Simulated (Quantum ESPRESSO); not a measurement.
# 2H-WSeTe, 1 layer, stepped through the field along the normal, part 3 of 4

Wanted: a table for 2H-WSeTe, 1 layer against the field along the normal, and what can be fitted to it.

Quantum ESPRESSO 7.5; plane-wave DFT, PBE, PseudoDojo fully relativistic norm-conserving pseudopotentials.

So far. Step 2 (Variable-cell relaxation of the reference):  The last row is no step: it is a fresh SCF in the final cell with a new plane-wave basis, +1 meV from the row before.

## Step 5: Bands along a path, 0 V/Å

Bands along a path place the edges.

Input file m0.bands.in:

```
&control
  prefix = 'm0.bands'
  outdir = './out'
  pseudo_dir = './pseudo'
  calculation = 'bands'
  tefield = .true.
  dipfield = .true.
/
&system
  ibrav = 0
  nat = 3
  ntyp = 3
  ecutwfc = 78
  ecutrho = 312
  occupations = 'smearing'
  smearing = 'fd'
  degauss = 0.002
  edir = 3
  emaxpos = 0.97
  eopreg = 0.04
  eamp = 0.0
  noncolin = .true.
  lspinorb = .true.
  nbnd = 52
/
&electrons
  conv_thr = 1e-07
  mixing_beta = 0.4
  electron_maxstep = 120
  mixing_mode = 'local-TF'
/
ATOMIC_SPECIES
  Te  127.6000  Te.dojo-fr-pbe-0.4-standard.upf
  W   183.8400  W.dojo-fr-pbe-0.4-standard.upf
  Se  78.9710  Se.dojo-fr-pbe-0.4-standard.upf
CELL_PARAMETERS angstrom
  3.40173776400000 0.00000000000000 0.00000000000000
  -1.70086888200000 2.94599132000000 0.00000000000000
  0.00000000000000 0.00000000000000 20.85754675600000
ATOMIC_POSITIONS crystal
  Te  0.333333333300 0.666666666700 0.415599578200
  W   0.000000000000 0.000000000000 0.506238556500
  Se  0.333333333300 0.666666666700 0.584354339000
K_POINTS crystal_b
4
  0.0000000000 0.0000000000 0.0000000000 10
  0.5000000000 0.0000000000 0.0000000000 10
  0.3333333333 0.3333333333 0.0000000000 10
  0.0000000000 0.0000000000 0.0000000000 1
```

The run is started by

```
$ cp -r out/m0.scf.save out/m0.bands.save
$ cp out/m0.scf.xml out/m0.bands.xml
$ OMP_NUM_THREADS=1 mpirun -n 4 pw.x -nk 4 -in m0.bands.in > m0.bands.out
```

Log:

```text
[banner, memory and clock lines left out]
Program PWSCF v.7.5 starts

          URL

     Presently no symmetry can be used with electric field

     Atomic positions and unit cell read from directory:
     ./out/m0.bands.save/

     G-vector sticks info

     bravais-lattice index     =            0
     lattice parameter (alat)  =       6.4284  a.u.
     unit-cell volume          =    1410.5618 (a.u.)^3
     number of atoms/cell      =            3
     number of atomic types    =            3
     number of electrons       =        46.00
     number of Kohn-Sham states=           52
     kinetic-energy cutoff     =      78.0000  Ry
     charge density cutoff     =     312.0000  Ry
     Exchange-correlation= PBE
                           (   1   4   3   4   0   0   0)
     Non magnetic calculation with spin-orbit

     celldm(1)=   6.428353  celldm(2)=   0.000000  celldm(3)=   0.000000
     celldm(4)=   0.000000  celldm(5)=   0.000000  celldm(6)=   0.000000

     crystal axes: (cart. coord. in units of alat)
               a(1) = (   1.000000   0.000000   0.000000 )
               a(2) = (  -0.500000   0.866025   0.000000 )
               a(3) = (   0.000000   0.000000   6.131439 )

     reciprocal axes: (cart. coord. in units 2 pi/alat)
               b(1) = (  1.000000  0.577350 -0.000000 )
               b(2) = (  0.000000  1.154701  0.000000 )
               b(3) = (  0.000000 -0.000000  0.163094 )

     PseudoPot. # 1 for Te read from file:
     ./pseudo/Te.dojo-fr-pbe-0.4-standard.upf
     Pseudo is Norm-conserving + core correction, Zval = 16.0
     Generated using ONCVPSP code by D. R. Hamann
     Using radial grid of 1324 points, 10 beta functions with:
                l(1) =   0
                l(2) =   0
                l(3) =   1
                l(4) =   1
                l(5) =   1
                l(6) =   1
                l(7) =   2
                l(8) =   2
                l(9) =   2
               l(10) =   2

     PseudoPot. # 2 for W  read from file:
     ./pseudo/W.dojo-fr-pbe-0.4-standard.upf
     Pseudo is Norm-conserving + core correction, Zval = 14.0
     Generated using ONCVPSP code by D. R. Hamann
     Using radial grid of 1396 points, 14 beta functions with:
                l(1) =   0
                l(2) =   0
                l(3) =   1
                l(4) =   1
                l(5) =   1
                l(6) =   1
                l(7) =   2
                l(8) =   2
                l(9) =   2
               l(10) =   2
               l(11) =   3
               l(12) =   3
               l(13) =   3
               l(14) =   3

     PseudoPot. # 3 for Se read from file:
     ./pseudo/Se.dojo-fr-pbe-0.4-standard.upf
     Pseudo is Norm-conserving + core correction, Zval = 16.0
     Generated using ONCVPSP code by D. R. Hamann
     Using radial grid of 1214 points, 10 beta functions with:
                l(1) =   0
                l(2) =   0
                l(3) =   1
                l(4) =   1
                l(5) =   1
                l(6) =   1
                l(7) =   2
                l(8) =   2
                l(9) =   2
               l(10) =   2

     atomic species   valence    mass     pseudopotential
     Te               16.00   127.60000     Te( 1.00)
     W                14.00   183.84000     W ( 1.00)
     Se               16.00    78.97100     Se( 1.00)

     No symmetry found

   Cartesian axes

     site n.     atom                  positions (alat units)
         1        Te     tau(   1) = (  -0.0000000   0.5773503   2.5482234  )
         2        W      tau(   2) = (   0.0000000   0.0000000   3.1039707  )
         3        Se     tau(   3) = (  -0.0000000   0.5773503   3.5829328  )

     number of k points=    31  Fermi-Dirac smearing, width (Ry)=  0.0020
                       cart. coord. in units 2pi/alat
        k(    1) = (   0.0000000   0.0000000   0.0000000), wk =   0.0322581
        k(    2) = (   0.0500000   0.0288675   0.0000000), wk =   0.0322581
        k(    3) = (   0.1000000   0.0577350   0.0000000), wk =   0.0322581
        k(    4) = (   0.1500000   0.0866025   0.0000000), wk =   0.0322581
        k(    5) = (   0.2000000   0.1154701   0.0000000), wk =   0.0322581
        k(    6) = (   0.2500000   0.1443376   0.0000000), wk =   0.0322581
        k(    7) = (   0.3000000   0.1732051   0.0000000), wk =   0.0322581
        k(    8) = (   0.3500000   0.2020726   0.0000000), wk =   0.0322581
        k(    9) = (   0.4000000   0.2309401   0.0000000), wk =   0.0322581
        k(   10) = (   0.4500000   0.2598076   0.0000000), wk =   0.0322581
        k(   11) = (   0.5000000   0.2886751   0.0000000), wk =   0.0322581
        k(   12) = (   0.4833333   0.3175426   0.0000000), wk =   0.0322581
        k(   13) = (   0.4666667   0.3464102   0.0000000), wk =   0.0322581
        k(   14) = (   0.4500000   0.3752777   0.0000000), wk =   0.0322581
        k(   15) = (   0.4333333   0.4041452   0.0000000), wk =   0.0322581
        k(   16) = (   0.4166667   0.4330127   0.0000000), wk =   0.0322581
        k(   17) = (   0.4000000   0.4618802   0.0000000), wk =   0.0322581
        k(   18) = (   0.3833333   0.4907477   0.0000000), wk =   0.0322581
        k(   19) = (   0.3666667   0.5196152   0.0000000), wk =   0.0322581
        k(   20) = (   0.3500000   0.5484828   0.0000000), wk =   0.0322581
        k(   21) = (   0.3333333   0.5773503   0.0000000), wk =   0.0322581
        k(   22) = (   0.3000000   0.5196152   0.0000000), wk =   0.0322581
        k(   23) = (   0.2666667   0.4618802   0.0000000), wk =   0.0322581
        k(   24) = (   0.2333333   0.4041452   0.0000000), wk =   0.0322581
        k(   25) = (   0.2000000   0.3464102   0.0000000), wk =   0.0322581
        k(   26) = (   0.1666667   0.2886751   0.0000000), wk =   0.0322581
        k(   27) = (   0.1333333   0.2309401   0.0000000), wk =   0.0322581
        k(   28) = (   0.1000000   0.1732051   0.0000000), wk =   0.0322581
        k(   29) = (   0.0666667   0.1154701   0.0000000), wk =   0.0322581
        k(   30) = (   0.0333333   0.0577350   0.0000000), wk =   0.0322581
        k(   31) = (   0.0000000   0.0000000   0.0000000), wk =   0.0322581

     Dense  grid:   131141 G-vectors     FFT dimensions: (  40,  40, 225)

     The potential is recalculated from file :
     ./out/m0.bands.save/charge-density

     Adding external electric field

     Computed dipole along edir(3) :
        Dipole               -0.0742 Ry au,         -0.1887 Debye
        Dipole field         -0.0007 Ry au,

        Potential amp.        0.0501 Ry
        Total length         37.8384 bohr

     Starting wfcs are   56 randomized atomic wfcs

     Band Structure Calculation
[...]
-34.5189 -34.4912 -34.4311 -34.4236 -11.5763 -11.5091  -9.6090  -9.5602
    -4.8196  -4.7246  -4.0662  -3.9662  -2.8510  -2.7819  -2.3739  -2.2156
    -2.0442  -1.8954  -1.0679  -1.0572   0.5478   0.9261   2.6604   2.8215
     3.4256   3.6192   3.8289   4.1517

          k = 0.3833 0.4907 0.0000 ( 16479 PWs)   bands (ev):

   -72.7913 -72.7913 -47.0880 -47.0878 -47.0514 -47.0513 -46.2017 -46.2009
   -46.1747 -46.1719 -46.1540 -46.1535 -44.2325 -44.2273 -36.5938 -36.5852
   -36.5568 -36.5561 -35.1435 -35.1344 -35.1295 -35.1065 -35.0971 -35.0796
   -34.5184 -34.4850 -34.4385 -34.4272 -11.5512 -11.4779  -9.5556  -9.5005
    -4.6702  -4.5569  -4.0839  -3.9722  -2.9106  -2.8526  -2.4624  -2.3729
    -2.2894  -2.0983  -1.1124  -1.0805   0.5976   0.9932   2.5459   2.6867
     3.4096   3.5252   3.8233   4.2207

          k = 0.3667 0.5196 0.0000 ( 16473 PWs)   bands (ev):

   -72.7912 -72.7912 -47.0880 -47.0878 -47.0514 -47.0513 -46.2017 -46.2009
   -46.1749 -46.1719 -46.1540 -46.1534 -44.2331 -44.2276 -36.5938 -36.5847
   -36.5569 -36.5563 -35.1435 -35.1344 -35.1297 -35.1050 -35.0987 -35.0793
   -34.5182 -34.4790 -34.4456 -34.4299 -11.5294 -11.4519  -9.5081  -9.4480
    -4.5203  -4.3906  -4.1034  -3.9886  -3.0817  -3.0265  -2.5267  -2.4665
    -2.4081  -2.1636  -1.1560  -1.1028   0.6528   1.0688   2.4431   2.5531
     3.3669   3.4387   3.8900   4.3113

          k = 0.3500 0.5485 0.0000 ( 16489 PWs)   bands (ev):

   -72.7912 -72.7912 -47.0880 -47.0878 -47.0514 -47.0513 -46.2017 -46.2008
   -46.1749 -46.1718 -46.1540 -46.1534 -44.2335 -44.2278 -36.5938 -36.5844
   -36.5569 -36.5564 -35.1435 -35.1346 -35.1297 -35.1035 -35.1002 -35.0791
   -34.5182 -34.4738 -34.4516 -34.4316 -11.5140 -11.4341  -9.4737  -9.4103
    -4.3971  -4.2650  -4.1116  -4.0057  -3.2627  -3.2242  -2.5595  -2.4799
    -2.4424  -2.1842  -1.1907  -1.1209   0.7000   1.1358   2.3722   2.4446
     3.3408   3.3796   3.9614   4.3911

          k = 0.3333 0.5774 0.0000 ( 16515 PWs)   bands (ev):

   -72.7911 -72.7911 -47.0880 -47.0878 -47.0514 -47.0513 -46.2017 -46.2008
   -46.1750 -46.1719 -46.1540 -46.1534 -44.2336 -44.2279 -36.5938 -36.5843
   -36.5569 -36.5565 -35.1434 -35.1347 -35.1297 -35.1024 -35.1013 -35.0790
   -34.5182 -34.4715 -34.4543 -34.4321 -11.5081 -11.4275  -9.4605  -9.3960
    -4.3477  -4.2274  -4.1086  -4.0076  -3.3351  -3.3128  -2.5662  -2.4790
    -2.4482  -2.1879  -1.2048  -1.1286   0.7198   1.1647   2.3484   2.3986
     3.3371   3.3563   3.9932   4.4262

          k = 0.3000 0.5196 0.0000 ( 16481 PWs)   bands (ev):

   -72.7912 -72.7912 -47.0880 -47.0878 -47.0514 -47.0513 -46.2017 -46.2009
   -46.1749 -46.1719 -46.1540 -46.1534 -44.2330 -44.2275 -36.5939 -36.5847
   -36.5570 -36.5561 -35.1436 -35.1344 -35.1298 -35.1048 -35.0988 -35.0793
   -34.5173 -34.4768 -34.4473 -34.4304 -11.5371 -11.4583  -9.5268  -9.4664
    -4.4422  -4.3088  -4.0935  -3.9683  -3.1087  -3.0482  -2.5478  -2.5028
    -2.4389  -2.1886  -1.1352  -1.0864   0.6346   1.0464   2.4534   2.5524
     3.3393   3.4210   3.8486   4.2572

          k = 0.2667 0.4619 0.0000 ( 16449 PWs)   bands (ev):

   -72.7916 -72.7916 -47.0881 -47.0878 -47.0514 -47.0513 -46.2018 -46.2010
   -46.1746 -46.1719 -46.1541 -46.1534 -44.2312 -44.2260 -36.5940 -36.5860
   -36.5571 -36.5551 -35.1443 -35.1340 -35.1294 -35.1075 -35.0961 -35.0800
   -34.5132 -34.4809 -34.4370 -34.4266 -11.6344 -11.5582  -9.7398  -9.6863
    -4.4404  -4.3492  -3.9283  -3.7849  -2.8052  -2.7868  -2.5106  -2.4148
    -2.3099  -2.1766  -0.9719  -0.9254   0.4631   0.8317   2.6420   2.7021
     3.3199   3.4620   3.6538   3.9483

          k = 0.2333 0.4041 0.0000 ( 16439 PWs)   bands (ev):

   -72.7923 -72.7923 -47.0881 -47.0880 -47.0514 -47.0513 -46.2020 -46.2012
   -46.1742 -46.1720 -46.1542 -46.1534 -44.2280 -44.2233 -36.5944 -36.5878
   -36.5570 -36.5538 -35.1459 -35.1341 -35.1278 -35.1098 -35.0937 -35.0812
   -34.5045 -34.4784 -34.4278 -34.4222 -11.8042 -11.7288 -10.0712 -10.0194
    -4.2312  -4.1925  -3.5953  -3.4426  -2.9339  -2.9038  -2.4135  -2.2469
    -1.9356  -1.7668  -0.8006  -0.6695   0.3501   0.6956   2.4869   2.6311
     3.3098   3.3726   3.6707   3.7608

          k = 0.2000 0.3464 0.0000 ( 16389 PWs)   bands (ev):

   -72.7931 -72.7931 -47.0882 -47.0881 -47.0514 -47.0514 -46.2023 -46.2014
   -46.1737 -46.1721 -46.1543 -46.1534 -44.2239 -44.2194 -36.5950 -36.5901
   -36.5566 -36.5524 -35.1479 -35.1350 -35.1251 -35.1118 -35.0920 -35.0826
   -34.4926 -34.4692 -34.4198 -34.4170 -12.0338 -11.9599 -10.4506 -10.3987
    -3.9034  -3.8573  -3.3379  -3.2414  -3.0048  -2.8644  -2.2978  -2.1340
    -1.4602  -1.1925  -0.6467  -0.4314   0.3366   0.6490   2.2795   2.4650
     3.2068   3.3095   3.5709   3.6776

          k = 0.1667 0.2887 0.0000 ( 16415 PWs)   bands (ev):

   -72.7942 -72.7942 -47.0884 -47.0883 -47.0515 -47.0514 -46.2027 -46.2018
   -46.1731 -46.1721 -46.1545 -46.1535 -44.2189 -44.2146 -36.5959 -36.5926
   -36.5559 -36.5512 -35.1498 -35.1365 -35.1221 -35.1133 -35.0910 -35.0841
   -34.4801 -34.4568 -34.4125 -34.4078 -12.2984 -12.2301 -10.8145 -10.7668
    -3.7989  -3.7006  -3.3329  -3.2989  -2.4581  -2.3519  -2.0264  -1.9419
    -1.0392  -0.7274  -0.5314  -0.2479   0.3702   0.5994   2.3376   2.4569
     3.1347   3.2410   3.4030   3.6008

          k = 0.1333 0.2309 0.0000 ( 16385 PWs)   bands (ev):

   -72.7953 -72.7953 -47.0885 -47.0885 -47.0515 -47.0515 -46.2030 -46.2021
   -46.1726 -46.1721 -46.1545 -46.1536 -44.2136 -44.2096 -36.5969 -36.5950
   -36.5549 -36.5502 -35.1513 -35.1388 -35.1192 -35.1143 -35.0905 -35.0854
   -34.4702 -34.4484 -34.3997 -34.3945 -12.5675 -12.5096 -11.1268 -11.0880
    -4.1290  -4.0740  -2.8755  -2.8270  -2.0693  -1.8798  -1.5914  -1.4963
    -0.7729  -0.6223  -0.3603  -0.0236   0.4234   0.5743   2.5993   2.6977
     3.1990   3.2538   3.3843   3.5422

          k = 0.1000 0.1732 0.0000 ( 16347 PWs)   bands (ev):

   -72.7964 -72.7964 -47.0887 -47.0886 -47.0516 -47.0515 -46.2032 -46.2025
   -46.1722 -46.1720 -46.1546 -46.1537 -44.2085 -44.2050 -36.5980 -36.5971
   -36.5537 -36.5497 -35.1522 -35.1416 -35.1168 -35.1146 -35.0904 -35.0866
   -34.4640 -34.4469 -34.3813 -34.3783 -12.8105 -12.7661 -11.3730 -11.3450
    -4.4701  -4.4319  -2.3946  -2.3222  -1.7910  -1.5406  -1.1901  -1.1281
    -0.6495  -0.4648  -0.2413   0.1551   0.5137   0.6713   2.9903   3.0699
     3.2237   3.4677   3.5503   3.7277

          k = 0.0667 0.1155 0.0000 ( 16359 PWs)   bands (ev):

   -72.7973 -72.7973 -47.0888 -47.0888 -47.0516 -47.0516 -46.2034 -46.2029
   -46.1720 -46.1719 -46.1546 -46.1539 -44.2041 -44.2015 -36.5990 -36.5987
   -36.5525 -36.5495 -35.1522 -35.1446 -35.1152 -35.1145 -35.0901 -35.0876
   -34.4605 -34.4490 -34.3635 -34.3625 -13.0011 -12.9714 -11.5488 -11.5314
    -4.7407  -4.7155  -1.9742  -1.8782  -1.5483  -1.3421  -1.1290  -1.0639
    -0.4414  -0.1407  -0.0243   0.2178   0.6286   0.7776   3.3357   3.4827
     3.5768   3.6400   3.8366   3.9571

          k = 0.0333 0.0577 0.0000 ( 16313 PWs)   bands (ev):

   -72.7978 -72.7978 -47.0889 -47.0889 -47.0516 -47.0516 -46.2034 -46.2032
   -46.1718 -46.1718 -46.1545 -46.1541 -44.2008 -44.1995 -36.5997 -36.5997
   -36.5514 -36.5498 -35.1514 -35.1474 -35.1143 -35.1142 -35.0898 -35.0884
   -34.4581 -34.4523 -34.3511 -34.3509 -13.1201 -13.1053 -11.6532 -11.6449
    -4.9106  -4.8979  -1.6660  -1.5826  -1.3717  -1.3131  -1.1829  -1.0588
    -0.2039  -0.0150   0.2440   0.2817   0.7053   0.8033   3.6162   3.6844
     3.8606   3.9441   4.0882   4.1244

          k = 0.0000 0.0000 0.0000 ( 16305 PWs)   bands (ev):

   -72.7980 -72.7980 -47.0889 -47.0889 -47.0516 -47.0516 -46.2034 -46.2034
   -46.1717 -46.1717 -46.1543 -46.1543 -44.1993 -44.1993 -36.6000 -36.6000
   -36.5504 -36.5504 -35.1498 -35.1498 -35.1140 -35.1140 -35.0892 -35.0892
   -34.4555 -34.4555 -34.3467 -34.3467 -13.1561 -13.1561 -11.6854 -11.6854
    -4.9646  -4.9646  -1.5202  -1.5202  -1.3139  -1.3139  -1.1312  -1.1312
    -0.0412  -0.0412   0.3292   0.3292   0.7636   0.7636   3.7211   3.7211
     3.9570   3.9570   4.2954   4.2954

     XML data file, pseudopotentials, collected wavefunctions

                                        0.00s GPU  (     340 calls)
```

The job ended after 4.1 min (4 MPI ranks of Arm Neoverse V1, shared host; peak memory 1.1 GiB; 16 min of CPU time).

Read from the output:

```
conduction bottom, on the run's zero : 2.280 eV
gap by band count                    : 1.115 eV
```

Band numbers count within the set of bands kept for display. The electronic bands at the labelled points (eV, zero at the highest filled level of the SCF mesh; v1 is the highest filled band, c1 the lowest empty one):

```csv
point,v4,v3,v2,v1,c1,c2,c3,c4
Γ,-0.84,-0.84,-0.40,-0.40,2.56,2.56,2.79,2.79
halfway,-1.31,-1.20,-0.97,-0.91,1.39,1.56,2.14,2.17
M,-1.18,-1.18,-0.68,-0.68,1.85,1.85,2.17,2.17
halfway,-2.19,-2.19,-0.66,-0.29,1.60,1.78,2.21,2.51
K,-2.37,-2.29,-0.44,0.00,1.18,1.23,2.17,2.19
halfway,-1.70,-1.41,-0.79,-0.57,1.17,1.29,1.97,2.08
Γ,-0.84,-0.84,-0.40,-0.40,2.56,2.56,2.79,2.79
```

Along this path the valence top lies at K and the conduction bottom between K and Γ.

## Step 6: Ground state, 0.1 V/Å

Input file m1.scf.in:

```
&control
  prefix = 'm1.scf'
  outdir = './out'
  pseudo_dir = './pseudo'
  calculation = 'scf'
  tprnfor = .true.
  tefield = .true.
  dipfield = .true.
/
&system
  ibrav = 0
  nat = 3
  ntyp = 3
  ecutwfc = 78
  ecutrho = 312
  occupations = 'smearing'
  smearing = 'fd'
  degauss = 0.002
  edir = 3
  emaxpos = 0.97
  eopreg = 0.04
  eamp = 0.00194469
  noncolin = .true.
  lspinorb = .true.
  nbnd = 52
/
&electrons
  conv_thr = 1e-09
  mixing_beta = 0.4
  electron_maxstep = 120
  mixing_mode = 'plain'
  startingpot = 'file'
/
ATOMIC_SPECIES
  Te  127.6000  Te.dojo-fr-pbe-0.4-standard.upf
  W   183.8400  W.dojo-fr-pbe-0.4-standard.upf
  Se  78.9710  Se.dojo-fr-pbe-0.4-standard.upf
CELL_PARAMETERS angstrom
  3.40173776400000 0.00000000000000 0.00000000000000
  -1.70086888200000 2.94599132000000 0.00000000000000
  0.00000000000000 0.00000000000000 20.85754675600000
ATOMIC_POSITIONS crystal
  Te  0.333333333300 0.666666666700 0.415599578200
  W   0.000000000000 0.000000000000 0.506238556500
  Se  0.333333333300 0.666666666700 0.584354339000
K_POINTS automatic
  6 6 1 0 0 0
```

The run is started by

```
$ cp -r out/m0.scf.save out/m1.scf.save
$ OMP_NUM_THREADS=1 mpirun -n 4 pw.x -nk 2 -in m1.scf.in > m1.scf.out
```

Log:

```text
[banner, memory and clock lines left out]
Program PWSCF v.7.5 starts
[...]
number of electrons       =        46.00
     number of Kohn-Sham states=           52
     kinetic-energy cutoff     =      78.0000  Ry
     charge density cutoff     =     312.0000  Ry
[...]
number of k points=    20  Fermi-Dirac smearing, width (Ry)=  0.0020
[...]
Dense  grid:   131141 G-vectors     FFT dimensions: (  40,  40, 225)
     The initial density is read from file :
[...]
Starting wfcs are   56 randomized atomic wfcs
[...]
estimated scf accuracy    <       0.01314319 Ry
[...]
estimated scf accuracy    <       0.18328328 Ry
[...]
estimated scf accuracy    <       0.00033152 Ry
[...]
estimated scf accuracy    <       0.00002318 Ry
[...]
estimated scf accuracy    <       0.00001123 Ry
[...]
estimated scf accuracy    <       0.00000010 Ry
[...]
estimated scf accuracy    <       0.00000010 Ry
[...]
estimated scf accuracy    <       0.00000001 Ry
[...]
estimated scf accuracy    <          1.4E-09 Ry
[...]
Computed dipole along edir(3) :
        Dipole               -0.0118 Ry au,         -0.0299 Debye
        Dipole field         -0.0001 Ry au,
        E field amplitude [Ha a.u.]:  1.9447E-03
        Potential amp.        0.1551 Ry
        Total length         37.8384 bohr
[...]
the Fermi energy is     1.7405 ev
!    total energy              =    -604.10380027 Ry
     estimated scf accuracy    <          4.4E-10 Ry
     smearing contrib. (-TS)   =      -0.00000000 Ry
     internal energy E=F+TS    =    -604.10380027 Ry
[...]
one-electron contribution =   -2923.03065287 Ry
     hartree contribution      =    1458.48573497 Ry
     xc contribution           =    -130.93656010 Ry
     ewald contribution        =     991.37763070 Ry
     electric field correction =       0.00004703 Ry
     convergence has been achieved in  10 iterations
[...]
Total force =     0.007319     Total SCF correction =     0.000212
[...]
```

Run time: 4.1 min. Hardware: 4 MPI ranks; peak memory 1.4 GiB.

This step gave:

```
free energy                          : -8219.2509 eV
Fermi energy                         : 1.740 eV
dipole along the normal              : -0.006225 e·Å
valence top, on the run's zero       : 1.168 eV
conduction bottom, on the run's zero : 2.339 eV
gap by band count                    : 1.171 eV
```

[end of part 3 of 4]

[Logs are printed without paths, hosts, clocks, repeated set-up lines and the standing remarks that a program may print on its own settings, such as how far it seeks lower states.]

[Hosts, paths, dates, database ids (printed as entryN), source tags and the programs' standing remarks are cut or masked in the printed files.]

[Maps of the electrostatic potential energy from the unnamed code leave out the sawtooth potential of an applied field or a dipole correction, so their vacuum need not be flat; planar profiles and work functions include it.]
